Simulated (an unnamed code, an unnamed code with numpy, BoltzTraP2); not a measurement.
**Strain and the band edges of CsNaI2 (invented, CuAu-ordered zincblende type)**

Aim: how do the band edges of CsNaI2 (invented, CuAu-ordered zincblende type) move and split under small strains? The cell was relaxed beforehand at this level; its volume lies 1.6 % over that of the starting entry.

Calculated with the unnamed code; DFT PBE, scalar-relativistic, plane waves, PAW.

This is a report of a sequence of runs, with most program output left out.

### Step 1. Set-up

The structure is tetragonal, space group P-4m2 (No. 115). The conventional cell has a = 5.561 Å, b = 5.561 Å, c = 7.987 Å, α = 90.00°, β = 90.00°, γ = 90.00°. Nearest to Na lie 4 I at 3.16 Å. Nearest to Cs lie 4 I at 3.74 Å. Nearest to I lie 2 Na at 3.16 Å and 2 Cs at 3.74 Å. Farther neighbours and most contacts between anions are not listed.

### Step 2. Tight relaxation

The runs that follow take small differences, which need a base closer to rest than an ordinary relaxation gives.

The input, input.yaml:

```yaml
crystal:
  lattice:
    - [5.5607250446, 0.0, 0.0]
    - [0.0, 5.5607250446, 0.0]
    - [0.0, 0.0, 7.9872704005]
  atoms:
    - { symbol: Na, position: [0.0, 0.0, 0.0] }
    - { symbol: Cs, position: [0.5, 0.5, 0.5] }
    - { symbol: I, position: [0.0, 0.5, 0.1873791274] }
    - { symbol: I, position: [0.5, 0.0, 0.8126208726] }
kpoints:
  mp_grid: { grid: [4, 4, 4] }
hamiltonian:
  xc: pbe
scf:
  occupations: { method: fixed }
output:
  forces: true
  stress: true
  eigenvalues: true
relax:
  adjacent_minimum: "off"
  f_tol: 0.001
  max_steps: 60
  cell: { stress_tol: 0.01 }
```

Started as:

```console
dft run input.yaml --threads 2 --pin off --max-ram 5120MiB --backend cpu --events-out ev --progress --plain --runs-dir out
```

The job ended after 61 s (2 threads of Arm Neoverse V2, shared host; peak memory 0.51 GiB; 2 min of CPU time).

The steps of the relaxation:

```
step  energy less that of the first step (eV)  largest force component (eV/Å)  pressure (GPa)  volume (Å³)
   1                                   0.0000                          0.0034            0.00       246.98
   2                                   0.0000                          0.0019            0.00       247.02
   3                                  -0.0001                          0.0056           -0.01       247.21
   4                                  -0.0002                          0.0074           -0.01       247.25
   5                                  -0.0003                          0.0073           -0.01       247.20
   6                                  -0.0004                          0.0032           -0.01       246.98
   7                                  -0.0004                          0.0001            0.00       246.77
   8                                  -0.0004                          0.0005            0.00       246.68
   9                                  -0.0004                          0.0004            0.00       246.61
 10*                                  -0.0004                          0.0004            0.00       246.61
```

Relaxation steps marked * repeat the geometry before them on a plane-wave basis chosen anew for their cell, so energy and pressure can jump there.

The run keeps the 8 symmetry operations that it works with, so distortions that break them were not tested.

```
conventional cell, symmetrised  before  after  change
                         a (Å)   5.561  5.655  +1.7 %
                         b (Å)   5.561  5.655  +1.7 %
                         c (Å)   7.987  7.713  -3.4 %
              volume (Å³/atom)   61.74  61.65  -0.1 %
```

The atoms that moved most (Å, as changes of fractional coordinates times the final cell):

```
atom     dx     dy      dz  length
  I4  0.000  0.000   0.037   0.037
  I3  0.000  0.000  -0.037   0.037
```

This step gave:

| Item | Value |
| --- | --- |
| free energy | -22188.3395 eV |
| pressure | -5.19e-4 GPa |
| energy per atom | -5547.0849 eV |
| volume per atom | 61.65 Å³ |
| VBM k | -0.5, -0.5, 0 |
| CBM k | 0, 0, 0 |
| gap on the ground-state mesh | 3.343 eV |
| direct gap on the ground-state mesh | 3.556 eV |

The cell shrank by 0.1 % in volume. From the first step to the last the energy fell by 0.000 eV, across changes of basis, and the largest move was 0.037 Å (I4 and 1 other atom alike).

### Step 3. Effective masses

Central differences along 13 directions give the curvature at each extremum. Two step lengths are used, which the caption names.

The input, input.yaml:

```yaml
crystal:
  lattice:
    - [5.6545443997, 0.0, 0.0]
    - [0.0, 5.6545443997, 0.0]
    - [0.0, 0.0, 7.7129635193]
  atoms:
    - { symbol: Na, position: [0.0, 0.0, 0.0] }
    - { symbol: Cs, position: [0.5, 0.5, 0.5] }
    - { symbol: I, position: [0.0, 0.5, 0.1826174557] }
    - { symbol: I, position: [0.5, 0.0, 0.8173825443] }
kpoints:
  mp_grid: { grid: [4, 4, 4] }
hamiltonian:
  xc: pbe
scf:
  occupations: { method: gaussian, width: 0.01 }
  n_extra_bands: 10
output:
  eigenvalues: true
  eigenstates:
    kpoints:
      - [0.0, 0.0, 0.0]
      - [0.00719959, 0.0, 0.0]
      - [0.0, 0.00719959, 0.0]
      - [0.0, 0.0, 0.00982045]
      - [0.005090879, 0.005090879, 0.0]
      - [0.005090879, -0.005090879, 0.0]
      - [0.005090879, 0.0, 0.006944107]
      - [0.005090879, 0.0, -0.006944107]
      [... 151 more points cut here ...]
checkpoint:
  read: start.run
  write: ck
  compress: false
  write_wavefunctions: false
  write_every: 100000
```

The job ended after 66 s (2 threads; peak memory 0.9 GiB; 2.2 min of CPU time).

This step gave:

| Property | Result |
| --- | --- |
| gap | 3.342 eV |
| gap on the ground-state mesh | 3.342 eV |
| least direct gap at the extrema | 3.556 eV |

Principal masses from central differences at 0.008 and 0.03 1/Å; none where several bands meet, where no mass tensor could be fitted or where the gap at the point is too small for a parabola. Band extrema:

```
      band  point    k1    k2    k3  valleys in the zone  degeneracy  E - E_VBM (eV)  direct gap there (eV)  m1 (m_e)  m2 (m_e)  m3 (m_e)  DOS mass of one valley (m_e)  conductivity mass (m_e)  non-parabolicity (1/eV)
conduction      Γ     0     0     0                    1           1           3.342                  3.556     0.422     0.422     0.451                         0.432                    0.431                        -
   valence      M  -0.5  -0.5     0                    1           1               0                  4.949      1.35       5.3       5.3                          3.36                     2.68                        -
   valence      R     0  -0.5  -0.5                    2           1         -0.1147                  4.849      1.85      6.31      15.4                          5.65                     3.93                        -
```

The refined gap is 3.342 eV, within a few meV of the value on the ground-state mesh. Spin–orbit coupling is left out, and with these heavy atoms it can move the edges and change the masses.

### Step 4. Strained cell: uniform, +0.5 %

Uniform scaling of the cell gives the volume potentials and the stiffness against it.

The cell differs from the one that the last finished run ended in (a 5.655 → 5.683 Å, b 5.655 → 5.683 Å, c 7.713 → 7.752 Å).

The input, input.yaml:

```yaml
crystal:
  lattice:
    - [5.6828171217, 0.0, 0.0]
    - [0.0, 5.6828171217, 0.0]
    - [0.0, 0.0, 7.7515283369]
  atoms:
    - { symbol: Na, position: [0.0, 0.0, 0.0] }
    - { symbol: Cs, position: [0.5, 0.5, 0.5] }
    - { symbol: I, position: [0.0, 0.5, 0.1826174557] }
    - { symbol: I, position: [0.5, 0.0, 0.8173825443] }
kpoints:
  mp_grid: { grid: [4, 4, 4] }
hamiltonian:
  xc: pbe
scf:
  occupations: { method: gaussian, width: 0.01 }
  n_extra_bands: 7
output:
  forces: true
  stress: true
  eigenvalues: true
  eigenstates: { kpoints: [[0.0, 0.0, 0.0], [0.5, 0.5, 0.0]] }
  write_potential: true
  volumetric_format: npy
relax:
  adjacent_minimum: "off"
  f_tol: 0.002
  max_steps: 30
```

Elapsed: 19 s, on 2 threads; peak memory 0.5 GiB.

No atom moved by 0.005 Å in the relaxation.

From the run's Fermi level; bands 1 to 26 are filled. Levels at the listed points:

```
 k1   k2  k3  band 24 (eV)  band 25 (eV)  band 26 (eV)  band 27 (eV)  band 28 (eV)  band 29 (eV)
  0    0   0        -1.945        -1.871        -1.871         1.667         3.031         3.793
0.5  0.5   0        -2.074        -2.074        -1.667         3.292         3.449         3.449
```

The pressure is -0.11 GPa.

### Step 5. Strained cell: uniform, -0.5 %

The same strain reversed: the difference of the two runs gives the linear term.

The cell differs from the one that the last finished run ended in (a 5.683 → 5.626 Å, b 5.683 → 5.626 Å, c 7.752 → 7.674 Å).

input.yaml, as its differences from that of step 4:

```diff
@@ -2,5 +2,5 @@
   lattice:
-    - [5.6828171217, 0.0, 0.0]
-    - [0.0, 5.6828171217, 0.0]
-    - [0.0, 0.0, 7.7515283369]
+    - [5.6262716777, 0.0, 0.0]
+    - [0.0, 5.6262716777, 0.0]
+    - [0.0, 0.0, 7.6743987017]
   atoms:
```

Elapsed: 18 s, on 2 threads; peak memory 0.5 GiB.

No atom moved by 0.005 Å in the relaxation.

From the run's Fermi level; bands 1 to 26 are filled. Levels at the listed points:

```
 k1   k2  k3  band 24 (eV)  band 25 (eV)  band 26 (eV)  band 27 (eV)  band 28 (eV)  band 29 (eV)
  0    0   0        -1.978        -1.899        -1.899         1.675             3         3.778
0.5  0.5   0        -2.113        -2.113        -1.675         3.263         3.447         3.447
```

The pressure is 0.12 GPa.

### Step 6. Strained cell: along x, +0.5 %

A stretch along x gives the potentials and stresses for that axis.

The cell differs from the one that the last finished run ended in (a 5.626 → 5.683 Å, b 5.626 → 5.655 Å, c 7.674 → 7.713 Å).

input.yaml, as its differences from that of step 5:

```diff
@@ -2,5 +2,5 @@
   lattice:
-    - [5.6262716777, 0.0, 0.0]
-    - [0.0, 5.6262716777, 0.0]
-    - [0.0, 0.0, 7.6743987017]
+    - [5.6828171217, 0.0, 0.0]
+    - [0.0, 5.6545443997, 0.0]
+    - [0.0, 0.0, 7.7129635193]
   atoms:
```

Run time: 28 s. Hardware: 2 threads; peak memory 0.54 GiB; 55 s of CPU time.

Hardly anything moved in the relaxation; the energy changed by under 0.2 meV an atom.

From the run's Fermi level; bands 1 to 26 are filled. Levels at the listed points:

```
 k1   k2  k3  band 24 (eV)  band 25 (eV)  band 26 (eV)  band 27 (eV)  band 28 (eV)  band 29 (eV)
  0    0   0        -1.957        -1.885        -1.876         1.669         3.023         3.787
0.5  0.5   0        -2.089        -2.085        -1.669         3.286         3.444         3.452
```

### Step 7. Strained cell: along x, -0.5 %

The cell differs from the one that the last finished run ended in (a 5.683 → 5.626 Å).

input.yaml, as its differences from that of step 6:

```diff
@@ -2,3 +2,3 @@
   lattice:
-    - [5.6828171217, 0.0, 0.0]
+    - [5.6262716777, 0.0, 0.0]
     - [0.0, 5.6545443997, 0.0]
```

Elapsed: 27 s, on 2 threads; peak memory 0.54 GiB.

No atom moved by 0.005 Å in the relaxation.

From the run's Fermi level; bands 1 to 26 are filled. Levels at the listed points:

```
 k1   k2  k3  band 24 (eV)  band 25 (eV)  band 26 (eV)  band 27 (eV)  band 28 (eV)  band 29 (eV)
  0    0   0        -1.966        -1.894        -1.885         1.673         3.009         3.784
0.5  0.5   0        -2.102        -2.098        -1.673         3.269         3.445         3.452
```

### Step 8. Strained cell: along z, +0.5 %

A stretch along z gives the potentials and stresses for that axis.

The cell differs from the one that the last finished run ended in (a 5.626 → 5.655 Å, c 7.713 → 7.752 Å).

input.yaml, as its differences from that of step 7:

```diff
@@ -2,5 +2,5 @@
   lattice:
-    - [5.6262716777, 0.0, 0.0]
+    - [5.6545443997, 0.0, 0.0]
     - [0.0, 5.6545443997, 0.0]
-    - [0.0, 0.0, 7.7129635193]
+    - [0.0, 0.0, 7.7515283369]
   atoms:
```

The job ended after 17 s (2 threads; peak memory 0.5 GiB; 34 s of CPU time).

From the run's Fermi level; bands 1 to 26 are filled. Levels at the listed points:

```
 k1   k2  k3  band 24 (eV)  band 25 (eV)  band 26 (eV)  band 27 (eV)  band 28 (eV)  band 29 (eV)
  0    0   0        -1.955        -1.879        -1.879         1.672         3.018          3.79
0.5  0.5   0        -2.087        -2.087        -1.672         3.275          3.45          3.45
```

### Step 9. Strained cell: along z, -0.5 %

The opposite sign, so that central differences cancel the even orders.

The cell differs from the one that the last finished run ended in (c 7.752 → 7.674 Å).

input.yaml, as its differences from that of step 8:

```diff
@@ -4,3 +4,3 @@
     - [0.0, 5.6545443997, 0.0]
-    - [0.0, 0.0, 7.7515283369]
+    - [0.0, 0.0, 7.6743987017]
   atoms:
```

The job ended after 18 s (2 threads; peak memory 0.5 GiB; 35 s of CPU time).

From the run's Fermi level; bands 1 to 26 are filled. Levels at the listed points:

```
 k1   k2  k3  band 24 (eV)  band 25 (eV)  band 26 (eV)  band 27 (eV)  band 28 (eV)  band 29 (eV)
  0    0   0        -1.968        -1.891        -1.891          1.67         3.014          3.78
0.5  0.5   0          -2.1          -2.1         -1.67          3.28         3.447         3.447
```

### Step 10. Deformation potentials

Levels of different cells share no zero. Differences between bands need none; single edges are taken against the potential at the nuclei and a deep semicore band.

This step: DFT PBE, scalar-relativistic, plane waves, PAW (unnamed code with numpy post-processing).

This step gave:

```
modulus for uniform scaling (Voigt)     : 7.6 GPa
conduction volume potential             : 1.376 eV, from the deepest semicore band
valence volume potential                : 1.866 eV, from the deepest semicore band
longitudinal constants                  : 10.4, 10.4, 6.6 GPa, along x, y and z of the run's Cartesian frame, ions relaxed
effective acoustic potentials           : 1.34, 1.86 eV, electrons and holes, as the scattering model takes them: the volume part, with a shear part where a uniaxial potential or b and d were obtained; below cubic symmetry the r.m.s. over the strain directions that were run, each counted once
bulk modulus                            : 4.9 GPa
volume deformation potential of the gap : -0.491 eV, dE_gap/dlnV
pressure coefficient of the gap         : -634.9 meV/GPa
```

Central differences at +-0.005; hydro per unit volume strain; mean over a degenerate set; potential at the nuclei: smooth potential under a Gaussian of 0.2 Å, mean over atoms; neither reference gives absolute potentials. Deformation, by row:

```
strain        band  point  kx (Å⁻¹)  ky (Å⁻¹)  kz (Å⁻¹)  dE/d(strain), from the electrostatic potential at the nuclei (eV)  the same from the deepest semicore band (eV)  lowest branch less the mean (eV)  highest branch less the mean (eV)
 hydro  conduction      Γ         0         0         0                                                             -0.119                                         1.376                                 -                                  -
 hydro     valence      M    -0.556    -0.556         0                                                              0.371                                         1.866                                 -                                  -
    xx  conduction      Γ         0         0         0                                                             -0.138                                         1.726                                 -                                  -
    xx     valence      M    -0.556    -0.556         0                                                              0.716                                          2.58                                 -                                  -
    zz  conduction      Γ         0         0         0                                                             -0.058                                          0.77                                 -                                  -
    zz     valence      M    -0.556    -0.556         0                                                             -0.344                                         0.483                                 -                                  -
```

One per cent more volume, by uniform scaling, moves the gap of 3.34 eV by -5 meV.

### Step 11. Summary of results

```yaml
modulus_for_uniform_scaling_voigt: 7.6 GPa
conduction_volume_potential: 1.376 eV, from the deepest semicore band
valence_volume_potential: 1.866 eV, from the deepest semicore band
longitudinal_constants: 10.4, 10.4, 6.6 GPa, along x, y and z of the run's Cartesian frame, ions relaxed
effective_acoustic_potentials: 1.34, 1.86 eV, electrons and holes, as the scattering model takes them: the volume part, with a shear part where a uniaxial potential or b and d were obtained; below cubic symmetry the r.m.s. over the strain directions that were run, each counted once
bulk_modulus: 4.9 GPa
volume_deformation_potential_of_the_gap: -0.491 eV, dE_gap/dlnV
pressure_coefficient_of_the_gap: -634.9 meV/GPa
```

**Reading.** The gap changes by -0.49 eV per unit of uniform volume strain, and by -635 meV per GPa of hydrostatic pressure. Uniform shrinking of the cell opens the gap. Pressure strains the axes unevenly, the soft one most, so the pressure coefficient follows from the strain along each axis and is not the volume potential over the bulk modulus. Differences between bands need no reference. Shifts of a single edge depend on the reference, and neither one used here is absolute. Spin–orbit coupling is left out, which can shift and split bands of the heavier elements. The structure was built on a prototype and is not known to exist; its stability against other structures was not tested. Below cubic symmetry pressure strains the axes unequally, so the pressure coefficient is built from the potentials along the axes and differs from −a/B.

[Launcher and loader lines and one remark on files are left out of these logs.]

[Logs are printed without paths, hosts, clocks, repeated set-up lines and the standing remarks that a program may print on its own settings, such as how far it seeks lower states.]

[Hosts, paths, dates, database ids (printed as entryN), source tags and the programs' standing remarks are cut or masked in the printed files.]
